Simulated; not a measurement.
# The Hf2CCl2 MXene bilayer (AA) between two gates, part 3 of 3

How does the Hf2CCl2 MXene bilayer (AA) take up charge from its gate?

Plane-wave DFT, PBE-D3(BJ), built-in PAW.

So far. Step 7 (Gated layer, added electrons -7×10¹³ per cm², start …): Against the uncharged case this takes -2.20 V.

**8. Gated layer, added electrons -11×10¹³ per cm², start atoms**

Contents of input.yaml:

```yaml
crystal:
  lattice:
    - [3.3780162143, 0.0, 0.0]
    - [-1.6890081072, 2.925447856, 0.0]
    - [0.0, 0.0, 60.253850064]
  atoms:
    - { symbol: Cl, position: [0.3333333333, 0.6666666667, 0.3767394113] }
    - { symbol: Hf, position: [0.6666666667, 0.3333333333, 0.4064329199] }
    - { symbol: C, position: [0.0, 0.0, 0.4258363919] }
    - { symbol: Hf, position: [0.3333333333, 0.6666666667, 0.4452538919] }
    - { symbol: Cl, position: [0.6666666667, 0.3333333333, 0.4748264171] }
    - { symbol: Cl, position: [0.3333333333, 0.6666666667, 0.5251735829] }
    - { symbol: Hf, position: [0.6666666667, 0.3333333333, 0.5547461081] }
    - { symbol: C, position: [0.0, 0.0, 0.5741636081] }
    - { symbol: Hf, position: [0.3333333333, 0.6666666667, 0.5935670801] }
    - { symbol: Cl, position: [0.6666666667, 0.3333333333, 0.6232605887] }
  periodic: [true, true, false]
  symmetry: { detect: true }
total_charge: 0.108704
kpoints:
  mp_grid: { grid: [36, 36, 1] }
hamiltonian:
  xc: pbe
  dispersion: d3bj
scf:
  occupations: { method: fermi_dirac, width: 0.05 }
  convergence: { dr2_threshold: 1.0e-10 }
output:
  forces: true
  eigenvalues: true
  write_potential: true
  write_density: true
  volumetric_format: npy
external_charges:
  - { charge: 0, barrier: 10, axis: 3, height: 40.054, sigma: 0.25 }
  - { charge: -0.054352, axis: 3, height: 41.554, sigma: 0.33 }
  - { charge: 0, barrier: 10, axis: 3, height: 20.2, sigma: 0.25 }
  - { charge: -0.054352, axis: 3, height: 18.7, sigma: 0.33 }
```

Launch:

```bash
$ dft run input.yaml --threads 4 --pin off --max-ram 12288MiB --backend cpu --events-out ev --progress --plain --runs-dir out
```

Numbers of over 12 decimals in the logs are rounded to 6 here.

Output:

```text
[...]
Crystal: 10 atoms, lattice volume = 595.441 Å³
Basis set: ecut = 420 eV, 11709 PW (Γ), exchange–correlation on 48×48×810 points (8 copies of the dense FFT grid, shifted against one another)
Bands: 84, of which v1, the nominal top of the filled ones, is band 70 counted from 1 (69 counted from 0)
Symmetry: 12 space group operations
[...]
k-points: 127 of 1296
[...]
k-point 0: bands = [... 66 lower, -10.1027, -10.1027, -7.1238, -7.1238, -7.1200, -7.1200, -6.4995, -6.4860, ... 10 higher]
  k-point 1: bands = [... 66 lower, -10.1343, -10.1133, -7.1526, -7.1482, -7.1050, -7.1009, -6.4947, -6.4784, ... 10 higher]
  k-point 2: bands = [... 66 lower, -10.1648, -10.1434, -7.2360, -7.2313, -7.0494, -7.0444, -6.4783, -6.4539, ... 10 higher]
  k-point 126: bands = [... 66 lower, -10.5279, -10.5204, -6.6739, -6.5496, -6.2199, -6.2199, -6.1802, -6.1802, ... 10 higher]
[key lines of the parts left out:]
SCF converged after 14 iterations
Free energy (F): -67721.952035 eV
Fermi energy:    -7.169550 eV
```

It took 6.1 min on 4 threads of Arm Neoverse V2, shared host; peak memory 4.5 GiB.

Against the uncharged case this takes -3.46 V.

**9. Gated layer, added electrons 2×10¹³ per cm²**

input.yaml, the sections that differ from step 8:

```yaml
total_charge: -0.019764
kpoints:
  mp_grid: { grid: [36, 36, 1] }
  band_path:
    path: [[0, 0, 0], [0.5, 0, 0], [0.33333333, 0.33333333, 0], [0, 0, 0]]
    npoints: 16
output:
  forces: true
  eigenvalues: true
  dos: { projected: true, e_range: [-3, 3], de: 0.01 }
  write_potential: true
  write_density: true
  volumetric_format: npy
  elf: true
external_charges:
  - { charge: 0, barrier: 10, axis: 3, height: 40.054, sigma: 0.25 }
  - { charge: 0.009882, axis: 3, height: 41.554, sigma: 0.33 }
  - { charge: 0, barrier: 10, axis: 3, height: 20.2, sigma: 0.25 }
  - { charge: 0.009882, axis: 3, height: 18.7, sigma: 0.33 }
# crystal, hamiltonian, scf: as in step 8
```

Output:

```text
[...]
Crystal: 10 atoms, lattice volume = 595.441 Å³
Basis set: ecut = 420 eV, 11709 PW (Γ), exchange–correlation on 48×48×810 points (8 copies of the dense FFT grid, shifted against one another)
Bands: 85, of which v1, the nominal top of the filled ones, is band 70 counted from 1 (69 counted from 0)
Symmetry: 12 space group operations
[...]
k-points: 127 of 1296
[...]
--- Band table (eV; the first three rows and the last of 127) ---
  k-point 0: bands = [... 66 lower, -6.1179, -6.1179, -3.0780, -3.0780, -3.0741, -3.0741, -2.4812, -2.4631, ... 11 higher]
  k-point 1: bands = [... 66 lower, -6.1514, -6.1276, -3.1075, -3.1031, -3.0594, -3.0552, -2.4763, -2.4558, ... 11 higher]
  k-point 2: bands = [... 66 lower, -6.1793, -6.1551, -3.1928, -3.1880, -3.0041, -2.9992, -2.4598, -2.4323, ... 11 higher]
  k-point 126: bands = [... 66 lower, -6.4816, -6.4743, -2.6624, -2.5472, -2.1764, -2.1764, -2.1584, -2.1584, ... 11 higher]
[key lines of the parts left out:]
SCF converged after 14 iterations
Free energy (F): -67722.599884 eV
Fermi energy:    -3.083974 eV
```

The job ended after 6.6 min (4 threads; peak memory 4.5 GiB).

The density of states has structure finer than the step of the table below, so its rows give means over 0.2 eV, whole bins alone (the curve runs from -3 to 1.99 eV). Peaks (eV: height): -0.92: 3.29, 0.17: 5.01, 0.64: 3.55.

Table of density of states by energy, zero at the Fermi level; means over each step:

| energy (eV) | density of states (states/eV a cell) |
| --- | --- |
| -2.6 | 0 |
| -2.4 | 0.570 |
| -2.2 | 1.20 |
| -2.0 | 1.38 |
| -1.8 | 1.53 |
| -1.6 | 1.68 |
| -1.4 | 1.84 |
| -1.2 | 2.04 |
| -1.0 | 2.51 |
| -0.8 | 2.46 |
| -0.6 | 1.61 |
| -0.4 | 1.22 |
| -0.2 | 0.949 |
| 0.0 | 2.33 |
| 0.2 | 3.67 |
| 0.4 | 2.48 |
| 0.6 | 2.65 |
| 0.8 | 3.05 |
| 1.0 | 2.55 |
| 1.2 | 2.27 |
| 1.4 | 2.12 |
| 1.6 | 2.05 |
| 1.8 | 2.09 |

Against the uncharged case this takes +0.62 V.

**10. Gated layer, added electrons 6×10¹³ per cm²**

input.yaml: that of step 9 with these lines changed.

```diff
@@ -18,3 +18,3 @@
   symmetry: { detect: true }
-total_charge: -0.019764
+total_charge: -0.059294
 kpoints:
@@ -40,4 +40,4 @@
   - { charge: 0, barrier: 10, axis: 3, height: 40.054, sigma: 0.25 }
-  - { charge: 0.009882, axis: 3, height: 41.554, sigma: 0.33 }
+  - { charge: 0.029647, axis: 3, height: 41.554, sigma: 0.33 }
   - { charge: 0, barrier: 10, axis: 3, height: 20.2, sigma: 0.25 }
-  - { charge: 0.009882, axis: 3, height: 18.7, sigma: 0.33 }
+  - { charge: 0.029647, axis: 3, height: 18.7, sigma: 0.33 }
```

Output:

```text
[...]
Crystal: 10 atoms, lattice volume = 595.441 Å³
Basis set: ecut = 420 eV, 11709 PW (Γ), exchange–correlation on 48×48×810 points (8 copies of the dense FFT grid, shifted against one another)
Bands: 85, of which v1, the nominal top of the filled ones, is band 70 counted from 1 (69 counted from 0)
Symmetry: 12 space group operations
[...]
k-points: 127 of 1296
[...]
--- Band table (eV; the first three rows and the last of 127) ---
  k-point 0: bands = [... 66 lower, -4.9029, -4.9029, -1.8486, -1.8486, -1.8447, -1.8447, -1.2609, -1.2414, ... 11 higher]
  k-point 1: bands = [... 66 lower, -4.9369, -4.9123, -1.8783, -1.8739, -1.8300, -1.8258, -1.2560, -1.2342, ... 11 higher]
  k-point 2: bands = [... 66 lower, -4.9641, -4.9392, -1.9642, -1.9594, -1.7748, -1.7700, -1.2395, -1.2110, ... 11 higher]
  k-point 126: bands = [... 66 lower, -5.2518, -5.2446, -1.4446, -1.3321, -0.9552, -0.9552, -0.9294, -0.9294, ... 11 higher]
[key lines of the parts left out:]
SCF converged after 14 iterations
Free energy (F): -67722.699954 eV
Fermi energy:    -1.845924 eV
```

It took 6.2 min on 4 threads; peak memory 4.5 GiB; 25 min of CPU time.

Against the uncharged case this takes +1.86 V.

**11. The series together**

This step: plane-wave DFT, PBE-D3(BJ), built-in PAW; charging by gates.

The potential behind each gate is read from every run and counted from the uncharged case.

Voltage on the gate against the layer's Fermi level, from the uncharged case, mean of the two gates. Gate voltage against added electrons:

| added electrons (10¹³ per cm²) | gate voltage (V) |
| --- | --- |
| -11.00 | -3.46 |
| -7.00 | -2.20 |
| -4.00 | -1.25 |
| -2.00 | -0.625 |
| -1.00 | -0.312 |
| 0.00 | 0 |
| 2.00 | 0.622 |
| 6.00 | 1.86 |

Charge step over voltage step between neighbouring densities. Table of total capacitance by added electrons:

| added electrons (10¹³ per cm²) | total capacitance (µF/cm²) |
| --- | --- |
| -9.00 | 5.06 |
| -5.50 | 5.09 |
| -3.00 | 5.11 |
| -1.50 | 5.13 |
| -0.50 | 5.14 |
| 1.00 | 5.15 |
| 4.00 | 5.18 |

By hand: 10¹³ electrons per cm² are 0.001 e/Å², which by Gauss's law end a field of 0.181 V/Å. At 11×10¹³ holes per cm², shared by two gates, the field towards a gate is 0.995 V/Å, which over the 4 Å from the outer atoms would drop 3.98 V; the run needs 3.46 V.

**12. Varying the input**

This step: plane-wave DFT, PBE-D3(BJ), built-in PAW.

A run with a changed input: it repeats the earlier run at -1 × 10¹³ added electrons per cm² with scf.convergence.dr2_threshold from 1e-10 to 1e-06 and basis.ecutrho_ratio to 8.

input.yaml, the sections that differ from step 10:

```yaml
total_charge: 0.009882
kpoints:
  mp_grid: { grid: [36, 36, 1] }
scf:
  occupations: { method: fermi_dirac, width: 0.05 }
  convergence: { dr2_threshold: 1.0e-06 }
output:
  forces: true
  eigenvalues: true
  write_potential: true
  write_density: true
  volumetric_format: npy
external_charges:
  - { charge: 0, barrier: 10, axis: 3, height: 40.054, sigma: 0.25 }
  - { charge: -0.004941, axis: 3, height: 41.554, sigma: 0.33 }
  - { charge: 0, barrier: 10, axis: 3, height: 20.2, sigma: 0.25 }
  - { charge: -0.004941, axis: 3, height: 18.7, sigma: 0.33 }
basis:
  ecutrho_ratio: 8
# crystal, hamiltonian: as in step 10
```

Output:

```text
Warning: scf.convergence.dr2_threshold = 1e-6 eV is looser than this run's default, which is 1e-7 eV or tighter. The error in the forces grows as the threshold's square root, so leave the key out unless less accurate forces are enough
[...]
Crystal: 10 atoms, lattice volume = 595.441 Å³
Basis set: ecut = 420 eV, 11709 PW (Γ), exchange–correlation on 64×64×1152 points (8 copies of the dense FFT grid, shifted against one another)
Bands: 84, of which v1, the nominal top of the filled ones, is band 70 counted from 1 (69 counted from 0)
Symmetry: 12 space group operations
[...]
k-points: 127 of 1296
[...]
SCF iter   1: F=—  HF=-67730.823896 eV  |F-HF|=—  |Δ(HF+E_count)|=         —  Δρ=4.99e-2  dr2=3.63e1  ethr=3.10e-3  ⟨swp⟩=11.5  Hψ=73317  notcnv=0  defer=190
[...]
SCF iter   9: F=-67722.494382 eV  HF=-67722.494382 eV  |F-HF|=3.73e-7  |Δ(HF+E_count)|=   2.01e-6  Δρ=1.13e-5  dr2=9.66e-7  ethr=7.14e-10  ⟨swp⟩=36.0  Hψ=194987  notcnv=0
SCF 1 converged in 9 iterations: F = -67722.494382 eV  dr2 = 9.66e-7
  Residual-converged pass: ⟨swp⟩=1.0  Hψ=11177  notcnv=0  max |occ|·‖R‖ = 7.1e-9 eV (tolerance 1.0e-8 eV)  dr2=9.66e-7  dr2_onsite=5.26e-7  max |Δocc| = 1.5e-11
[...]
SCF converged after 9 iterations
Free energy (F): -67722.494382 eV
[...]
Internal energy: -67722.473995 eV  (E = F + TS)
E sigma→0 (E₀):  -67722.484189 eV
Entropy (-TS):   -0.020387 eV (-2.039 meV/atom)
Fermi energy:    -4.018529 eV
[...]
--- Forces (eV/Å), atoms and charges each counted from 1 ---
  atom   1  Cl    -0.00000000     0.00000000     0.08981904
  atom   2  Hf     0.00000000    -0.00000000    -0.06730458
  atom   3  C     -0.00000000     0.00000000     0.00286772
  atom   4  Hf    -0.00000000     0.00000000     0.05455102
  atom   5  Cl     0.00000000    -0.00000000    -0.01977025
  atom   6  Cl    -0.00000000     0.00000000     0.01977025
  atom   7  Hf     0.00000000    -0.00000000    -0.05455102
  atom   8  C      0.00000000    -0.00000000    -0.00286772
  atom   9  Hf    -0.00000000     0.00000000     0.06730458
  atom  10  Cl     0.00000000    -0.00000000    -0.08981904
  external charge   1     0.00000000     0.00000000     0.06059247
  external charge   2     0.00000000     0.00000000    -0.00022378
  external charge   3     0.00000000     0.00000000    -0.06062959
  external charge   4     0.00000000     0.00000000     0.00022378
  max |Σ_I F_I| component, the external charges' with the atoms': 3.71e-5 eV/Å
--- Band table (eV; the first three rows and the last of 127) ---
  k-point 0: bands = [... 66 lower, -7.0331, -7.0331, -4.0054, -4.0054, -4.0015, -4.0015, -3.4018, -3.3847, ... 10 higher]
  k-point 1: bands = [... 66 lower, -7.0662, -7.0430, -4.0347, -4.0303, -3.9867, -3.9825, -3.3970, -3.3774, ... 10 higher]
  k-point 2: bands = [... 66 lower, -7.0947, -7.0711, -4.1195, -4.1148, -3.9313, -3.9264, -3.3805, -3.3536, ... 10 higher]
  k-point 126: bands = [... 66 lower, -7.4092, -7.4019, -3.5813, -3.4640, -3.1002, -3.1002, -3.0831, -3.0831, ... 10 higher]
```

Elapsed: 5.3 min, on 4 threads; peak memory 4.9 GiB; 21 min of CPU time.

This step gave:

```yaml
energy_at_zero_smearing: -67722.4842 eV
potential_beyond_the_upper_barrier_and_gate_less_the_barrier_from_the_fermi_level: 4.019 eV
```

Force by atom:

| atom | x (eV/Å) | y (eV/Å) | z (eV/Å) | size |
| --- | --- | --- | --- | --- |
| Cl1 | 0.0000 | 0.0000 | 0.0898 | 0.0898 |
| Hf2 | 0.0000 | 0.0000 | -0.0673 | 0.0673 |
| C3 | 0.0000 | 0.0000 | 0.0029 | 0.0029 |
| Hf4 | 0.0000 | 0.0000 | 0.0546 | 0.0546 |
| Cl5 | 0.0000 | 0.0000 | -0.0198 | 0.0198 |
| Cl6 | 0.0000 | 0.0000 | 0.0198 | 0.0198 |
| Hf7 | 0.0000 | 0.0000 | -0.0546 | 0.0546 |
| C8 | 0.0000 | 0.0000 | -0.0029 | 0.0029 |
| Hf9 | 0.0000 | 0.0000 | 0.0673 | 0.0673 |
| Cl10 | 0.0000 | 0.0000 | -0.0898 | 0.0898 |

| quantity | this run | earlier run | difference |
| --- | --- | --- | --- |
| potential beyond the upper barrier and gate, less the barrier, from the Fermi level (eV) | 4.019 | 4.018 | 6.3e-4 |

Nothing in the table moves by 0.01 in its unit. The run took 9 SCF cycles against 14.

**13. Summary of results**

```
gap with uncharged gates                    : none
gate voltage at 11×10¹³ holes per cm²       : -3.46 V
gate voltage at 6×10¹³ electrons per cm²    : +1.86 V
total capacitance near 9×10¹³ holes per cm² : 5.06 µF/cm²
```

Putting 11×10¹³ holes per cm² on the layer takes -3.46 V on the gates; how far the Fermi level moves against the bands is taken for single layers without spin and with an even electron count alone. Plates 4 Å apart on both sides would give 4.43 µF/cm² in vacuum; the computed total runs from 5.1 to 5.18 µF/cm². A value over that of the plates means that the screening charge has its centre outside the outer atoms; a low density of states works the other way. Few carriers sample few k-points, so the slopes at the lowest densities depend on the mesh and on the temperature. The gates are charged sheets behind model barriers, not atoms. The main runs have no spin polarisation; a magnetic state could lie lower and would change these results. Spin-orbit coupling is left out, which matters for the bands of elements this heavy. The MXene's terminations sit over the metal atoms of its far layer; the site over carbon or nitrogen, which some compounds prefer, was not run.

[Logs are printed without paths, hosts, clocks, repeated set-up lines and the standing remarks that a program may print on its own settings, such as how far it seeks lower states.]

[Hosts, paths, dates, database ids (printed as entryN), source tags and the programs' standing remarks are cut or masked in the printed files.]

[Maps of the electrostatic potential energy from the program leave out the sawtooth potential of an applied field or a dipole correction, so their vacuum need not be flat; planar profiles and work functions include it.]
